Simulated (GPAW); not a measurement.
## Cu K ELNES/XANES of CuAgO2 (Pmmm) from DFT

What does one-electron theory with a core hole give for the Cu K edge of CuAgO2 (Pmmm)?

Program: GPAW 26.7.0. Level of theory: X-ray absorption from dipole matrix elements to empty bands, plane-wave PAW LDA. Results are calculated unless marked as measured.

### Step 1. Set-up

Symmetry: Pmmm, No. 47, orthorhombic system. Conventional cell: a = 2.816 Å, b = 3.354 Å, c = 5.404 Å, α = 90.00°, β = 90.00°, γ = 90.00°. Ag has 4 O at 2.23 Å nearest. Cu has 4 O at 1.88 Å nearest. Nearest to O lie 2 Cu at 1.88 Å and 2 Ag at 2.23 Å. Farther neighbours and most contacts between anions are not listed.

Coordinates:

```
Ag Cu O
1.0
     2.81644    3.35389    0.00000
     0.00000    3.35389    5.40418
     2.81644    0.00000    5.40418
Ag Cu O
2 2 4
Direct
  0.00000 0.00000 0.00000
  0.50000 0.50000 0.50000
  0.25000 0.25000 0.25000
  0.75000 0.75000 0.75000
  0.88542 0.61458 0.11458
  0.38542 0.11458 0.61458
  0.11458 0.38542 0.88542
  0.61458 0.88542 0.38542
```

### Step 2. The field without a hole

The ground state comes first: it tells whether the system has a gap, which decides how the excited electron is treated.

scf.py

```python
import numpy as np
from ase import Atoms
from ase.parallel import parprint, paropen
from gpaw import GPAW, PW, FermiDirac, Mixer, MixerDif, setup_paths
from gpaw.test import gen
setup_paths.insert(0, '.')
gen('Cu', name='nch1s', xcname='LDA', corehole=(1, 0, 0), write_xml=True)
from gpaw.mpi import world
world.barrier()

atoms = Atoms('Ag2Cu2O4',
    cell=[[2.81644281, 3.35389257, 0],
     [0, 3.35389257, 5.40417723],
     [2.81644281, 0, 5.40417723]],
    scaled_positions=[[0, 0, 0],
     [0.5, 0.5, 0.5],
     [0.25, 0.25, 0.25],
     [0.75, 0.75, 0.75],
     [0.88542489, 0.61457511, 0.11457511],
     [0.38542489, 0.11457511, 0.61457511],
     [0.11457511, 0.38542489, 0.88542489],
     [0.61457511, 0.88542489, 0.38542489]],
    magmoms=[0.0, 0.0, 1.0, -1.0, 0.0, 0.0, 0.0, 0.0],
    pbc=True)
atoms.calc = calc = GPAW(legacy_gpaw=True, mode=PW(500, force_complex_dtype=True), xc='LDA', setups={2: 'nch1s'},
    kpts={'size': (4, 4, 4), 'gamma': True}, occupations=FermiDirac(0.05),
    charge=0, mixer=MixerDif(0.05, 8, 50), maxiter=150,
    convergence={'density': 0.0001, 'eigenstates': 1e-6}, txt='scf.txt')
energy = atoms.get_potential_energy() + calc.get_reference_energy()
ef = calc.get_fermi_level()
out = dict(energy=energy, fermi=ef, forces=atoms.get_forces().tolist(), magmoms=atoms.get_magnetic_moments().tolist())
parprint(f'all-electron energy {energy:.4f} eV, Fermi level {ef:.4f} eV')
ev = np.array([[calc.get_eigenvalues(k, s) for k in range(len(calc.get_ibz_k_points()))] for s in range(calc.get_number_of_spins())])
out['homo'], out['lumo'], out['counts'] = ev[ev < ef].max(), ev[ev > ef].min(), sorted(set((ev < ef).sum((0, 2)).tolist()))
out['filled'] = (ev[:, 0] < ef).sum(1).tolist()
import json
with paropen('out.json', 'w') as f:
    json.dump(out, f)
```

Run with:

```console
> OMP_NUM_THREADS=1 mpirun -n 4 gpaw python scf.py
```

Numbers of over 12 decimals in the logs are rounded to 6 here.

What it wrote:

```text
Input parameters:
  convergence: {density: 0.0001,
                eigenstates: 1e-06}
  kpts: {gamma: True,
         size: (4, 4, 4)}
  maxiter: 150
  mixer: {backend: pulay,
          beta: 0.05,
          method: difference,
          nmaxold: 8,
          weight: 50}
  mode: {ecut: 500.0,
         force_complex_dtype: True,
         name: pw}
  occupations: {fixmagmom: False,
                name: fermi-dirac,
                width: 0.05}
  setups: {2: nch1s}

Initialize ...

[... PAW data sets ...]

Reference energy: -386942.890880  # eV

Spin-polarized calculation.
Initial magnetic moment: 0.000000

[... convergence settings ...]
Symmetries present (total): 4
  [... symmetry matrices ...]

64 k-points: 4 x 4 x 4 Monkhorst-Pack grid + [1/8,1/8,1/8]
18 k-points in the irreducible part of the Brillouin zone
       k-points in crystal coordinates                weights
   0:     0.00000000    0.00000000    0.00000000          1/64
   1:     0.00000000    0.25000000    0.25000000          2/64
   2:     0.00000000    0.50000000    0.50000000          1/64
   3:     0.25000000   -0.25000000    0.50000000          2/64
   4:     0.25000000    0.00000000    0.25000000          2/64
   5:     0.25000000    0.25000000    0.00000000          2/64
   6:     0.25000000    0.25000000    0.25000000          8/64
   7:     0.25000000    0.25000000    0.50000000          4/64
   8:     0.25000000    0.50000000   -0.25000000          2/64
   9:     0.25000000    0.50000000    0.25000000          4/64
          ...
  17:     0.50000000    0.50000000    0.50000000          4/64

Wave functions: Plane wave expansion
  Cutoff energy: 500.000 eV
  Number of coefficients (min, max): 2568, 2614
  Pulay-stress correction: 0.000000 eV/Ang^3 (de/decut=0.000000)
  Using FFTW library
  Wavefunction extrapolation:
    Improved wavefunction reuse through dual PAW basis

Occupation numbers: Fermi-Dirac:
  width: 0.0500  # eV

Eigensolver
   Davidson(niter=2)

Densities:
  Coarse grid: 35*35*35 grid
  Fine grid: 70*70*70 grid
  Total Charge: 0.000000

Density mixing:
  Method: difference
  Backend: pulay
  Linear mixing parameter: 0.05
  old densities: 8
  Width of damping distribution: 1.1
  Damping of long wavelength oscillations: 50

[... Hamiltonian set-up ...]
Number of atoms: 8
Number of atomic orbitals: 58
Number of bands in calculation: 52
Number of valence electrons: 80
Bands to converge: occupied

... initialized

Initializing position-dependent things.

Density initialized from atomic densities
Creating initial wave functions:
  52 bands from LCAO basis set

                     Cu
                 O

               OAg
                 O

               O

            Cu

       Ag

Atomic positions and initial magnetic moments

Positions:
   0 Ag     0.000000    0.000000    0.000000    ( 0.0000,  0.0000,  0.0000)
   1 Ag     2.816443    3.353893    5.404177    ( 0.0000,  0.0000,  0.0000)
   2 Cu     1.408221    1.676946    2.702089    ( 0.0000,  0.0000,  1.0000)
   3 Cu     4.224664    5.030839    8.106266    ( 0.0000,  0.0000, -1.0000)
   4 O      2.816443    5.030839    3.940457    ( 0.0000,  0.0000,  0.0000)
   5 O      2.816443    1.676946    3.940457    ( 0.0000,  0.0000,  0.0000)
   6 O      2.816443    1.676946    6.867897    ( 0.0000,  0.0000,  0.0000)
   7 O      2.816443    5.030839    6.867897    ( 0.0000,  0.0000,  0.0000)

Unit cell:
           periodic     x           y           z      points  spacing
  1. axis:    yes    2.816443    3.353893    0.000000    35     0.1145
  2. axis:    yes    0.000000    3.353893    5.404177    35     0.1145
  3. axis:    yes    2.816443    0.000000    5.404177    35     0.1145

  Lengths:   4.379606   6.360324   6.094053
  Angles:   41.106974  72.710008  66.183018

Effective grid spacing dv^(1/3) = 0.1335

iter:   1   -54.442745                   +0.0000
[...]
Dipole moment: (-0.000000, -0.000000, -0.000000) |e|*Ang

Total magnetic moment: (0.000000, 0.000000, 0.000000)
Local magnetic moments:
   0 Ag ( 0.000000,  0.000000, -0.000000)
   1 Ag ( 0.000000,  0.000000, -0.000000)
   2 Cu ( 0.000000,  0.000000, -0.000000)
   3 Cu ( 0.000000,  0.000000,  0.000000)
   4 O  ( 0.000000,  0.000000,  0.000000)
   5 O  ( 0.000000,  0.000000,  0.000000)
   6 O  ( 0.000000,  0.000000,  0.000000)
   7 O  ( 0.000000,  0.000000,  0.000000)

Energy contributions relative to reference atoms: (reference = -386942.890880)

Kinetic:         -9.650004
Potential:       +0.277148
External:        +0.000000
XC:             -32.896725
Entropy (-ST):   -0.039701
Local:           +0.340447
SIC:             +0.000000
--------------------------
Free energy:    -41.968835
Extrapolated:   -41.948985

Spin contamination: 0.000001 electrons
Showing only first 2 kpts
                      Up                     Down
 Kpt  Band  Eigenvalues  Occupancy  Eigenvalues  Occupancy
  0    38      3.89932    1.00000      3.89932    1.00000
  0    39      4.77694    0.97839      4.77694    0.97839
  0    40      5.39385    0.00020      5.39385    0.00020
  0    41      5.84277    0.00000      5.84277    0.00000

  1    38      4.13844    1.00000      4.13844    1.00000
  1    39      5.02091    0.25600      5.02091    0.25600
  1    40      5.54328    0.00001      5.54328    0.00001
  1    41      5.75923    0.00000      5.75923    0.00000

Fermi level: 4.96757

No gap
No difference between direct/indirect transitions

Forces in eV/Ang:
  0 Ag    0.00000    0.00000    0.00000
  1 Ag    0.00000    0.00000    0.00000
  2 Cu    0.00000    0.00000    0.00000
  3 Cu    0.00000    0.00000    0.00000
  4 O    -0.00000   -0.00003    0.28435
  5 O     0.00000    0.00003    0.28435
  6 O    -0.00000    0.00003   -0.28435
  7 O     0.00000   -0.00003   -0.28435
Scalar-relativistic atomic LDA calculation for Cu (Copper, Z=29)
Core hole in 1s state (1s occupation: 2.0)
600 radial gridpoints.
|------------------------------------------------|
|------------------------------------------------|
[... the atom generator's iteration count ...]

Energy contributions:
-------------------------
Kinetic:    +1675.285700
XC:           -64.895881
Potential:  -3262.312180
-------------------------
Total:      -1651.922361

state      eigenvalue         ekin         rmax
-----------------------------------------------
1s^2.0 :  -324.467727   418.664247        0.034
2s^2.0 :   -38.956231    78.634526        0.197
2p^6.0 :   -33.679353    76.825479        0.158
3s^2.0 :    -4.193271    17.288793        0.614
3p^6.0 :    -2.647366    15.189343        0.619
3d^10.0:    -0.195673     9.285239        0.600
4s^1.0 :    -0.178486     1.169252        2.257
4p^0.0 :    -0.028757     0.396770        3.504
-----------------------------------------------
(units: Bohr and Hartree)

Generating PAW setup
Kinetic energy of the core from tauc = 1596.294566
Cutoffs:
rc(s)=2.200
rc(p)=2.200
rc(d)=2.000
rc(vbar)=1.800
rc(comp)=2.000
rc(nct)=2.200

Kinetic energy of the core states: 1581.264061
Charge: 0.0
Core electrons: 18.0
Valence electrons: 11.0
Pseudo-core charge: 0.387458
Shape function alpha=2.500
Pseudo-electron charge 4.216968
state    eigenvalue         norm
--------------------------------
4s(1) :    -0.178486     1.057125
*s    :     0.821514
4p(0) :    -0.028757     1.001617
*p    :     0.971243
3d(10):    -0.195673     0.277238
*d    :     0.804327
--------------------------------

Diagonalizing with gridspacing h=0.050

state   all-electron     PAW
-------------------------------
4s:      -0.178486    -0.178572
4p:      -0.028757    -0.028678
3d:      -0.195673    -0.196155
*f:                    0.071609
-------------------------------
<dir> UserWarning: Initial realspace grid (24,35,32) inconsistent with symmetries.
  warnings.warn(
<dir> UserWarning: Using symmetrized grid: (35,35,35).

  warnings.warn('Using symmetrized grid: ({},{},{}).\n'.format(*N_c))
<dir> UserWarning: Initial realspace grid (24,35,32) inconsistent with symmetries.
  warnings.warn(
<dir> UserWarning: Initial realspace grid (24,35,32) inconsistent with symmetries.
  warnings.warn(
<dir> UserWarning: Using symmetrized grid: (35,35,35).

  warnings.warn('Using symmetrized grid: ({},{},{}).\n'.format(*N_c))
<dir> UserWarning: Using symmetrized grid: (35,35,35).

  warnings.warn('Using symmetrized grid: ({},{},{}).\n'.format(*N_c))
<dir> UserWarning: Initial realspace grid (24,35,32) inconsistent with symmetries.
  warnings.warn(
<dir> UserWarning: Using symmetrized grid: (35,35,35).

  warnings.warn('Using symmetrized grid: ({},{},{}).\n'.format(*N_c))
all-electron energy -386984.8399 eV, Fermi level 4.9676 eV
[key lines of the parts left out:]
Converged after 23 iterations.
```

Wall time 69 s (4 MPI ranks of Intel Xeon Platinum 8488C (Sapphire Rapids), shared host); peak memory 0.53 GiB; 4.6 min of CPU time.

The mesh shows no gap, so the system is treated as a metal and the core electron is put at the Fermi level (neutral cell).

### Step 3. Reference energy of the supercell

The photon energy needs a difference of total energies, so the cell and mesh of the coming hole run are first run without a hole.

Edit scf.py of step 2 so:

```diff
@@ -10,18 +10,26 @@
 
-atoms = Atoms('Ag2Cu2O4',
-    cell=[[2.81644281, 3.35389257, 0],
+atoms = Atoms('Ag4Cu4O8',
+    cell=[[5.63288562, 0, 0],
      [0, 3.35389257, 5.40417723],
-     [2.81644281, 0, 5.40417723]],
+     [0, -3.35389257, 5.40417723]],
     scaled_positions=[[0, 0, 0],
      [0.5, 0.5, 0.5],
-     [0.25, 0.25, 0.25],
-     [0.75, 0.75, 0.75],
-     [0.88542489, 0.61457511, 0.11457511],
-     [0.38542489, 0.11457511, 0.61457511],
-     [0.11457511, 0.38542489, 0.88542489],
-     [0.61457511, 0.88542489, 0.38542489]],
-    magmoms=[0.0, 0.0, 1.0, -1.0, 0.0, 0.0, 0.0, 0.0],
+     [0.5, 0, 0],
+     [0, 0.5, 0.5],
+     [0.25, 0.5, 0],
+     [0.75, 0, 0.5],
+     [0.75, 0.5, 0],
+     [0.25, 0, 0.5],
+     [0.5, 0.11457511, 0.61457511],
+     [0, 0.61457511, 0.11457511],
+     [0.5, 0.61457511, 0.11457511],
+     [0, 0.11457511, 0.61457511],
+     [0.5, 0.88542489, 0.38542489],
+     [0, 0.38542489, 0.88542489],
+     [0.5, 0.38542489, 0.88542489],
+     [0, 0.88542489, 0.38542489]],
+    magmoms=[0.0, 0.0, 0.0, 0.0, 1.0, 1.0, -1.0, -1.0, 0.0, 0.0, 0.0, 0.0, 0.0, 0.0, 0.0, 0.0],
     pbc=True)
-atoms.calc = calc = GPAW(legacy_gpaw=True, mode=PW(500, force_complex_dtype=True), xc='LDA', setups={2: 'nch1s'},
-    kpts={'size': (4, 4, 4), 'gamma': True}, occupations=FermiDirac(0.05),
+atoms.calc = calc = GPAW(legacy_gpaw=True, mode=PW(500, force_complex_dtype=True), xc='LDA', setups={4: 'nch1s'},
+    kpts={'size': (3, 3, 3), 'gamma': True}, occupations=FermiDirac(0.1),
     charge=0, mixer=MixerDif(0.05, 8, 50), maxiter=150,
```

What it wrote:

```text
Input parameters:
  convergence: {density: 0.0001,
                eigenstates: 1e-06}
  kpts: {gamma: True,
         size: (3, 3, 3)}
  maxiter: 150
  mixer: {backend: pulay,
          beta: 0.05,
          method: difference,
          nmaxold: 8,
          weight: 50}
  mode: {ecut: 500.0,
         force_complex_dtype: True,
         name: pw}
  occupations: {fixmagmom: False,
                name: fermi-dirac,
[...]
*s    :     0.821514
4p(0) :    -0.028757     1.001617
*p    :     0.971243
3d(10):    -0.195673     0.277238
*d    :     0.804327
--------------------------------

Diagonalizing with gridspacing h=0.050

state   all-electron     PAW
-------------------------------
4s:      -0.178486    -0.178572
4p:      -0.028757    -0.028678
3d:      -0.195673    -0.196155
*f:                    0.071609
-------------------------------
all-electron energy -773969.7104 eV, Fermi level 4.9065 eV
[key lines of the parts left out:]
Converged after 18 iterations.
Dipole moment: (-0.000000, 0.000000, -0.000000) |e|*Ang
Free energy:    -84.058682
Fermi level: 4.90655
```

The job ended after 79 s (4 MPI ranks; peak memory 0.39 GiB).

Reference energy: -773969.710 eV with the cores included.

(Continued in part 2 of 2.)

[Banner, clock and machine lines of the logs are left out without a mark of their own.]

[Logs are printed without paths, hosts, clocks, repeated set-up lines and the standing remarks that a program may print on its own settings, such as how far it seeks lower states.]

[Hosts, paths, dates, database ids (printed as entryN), source tags and the programs' standing remarks are cut or masked in the printed files.]

[Lists of maxima count a maximum above −3 eV only where it reaches 4 % of the highest in the window and stands out from its surroundings by 2 % of it (1.5 % where it reaches 55 %); shoulders and weaker maxima are passed over, and of the rest the first, up to two pre-edge ones and the few strongest are named.]
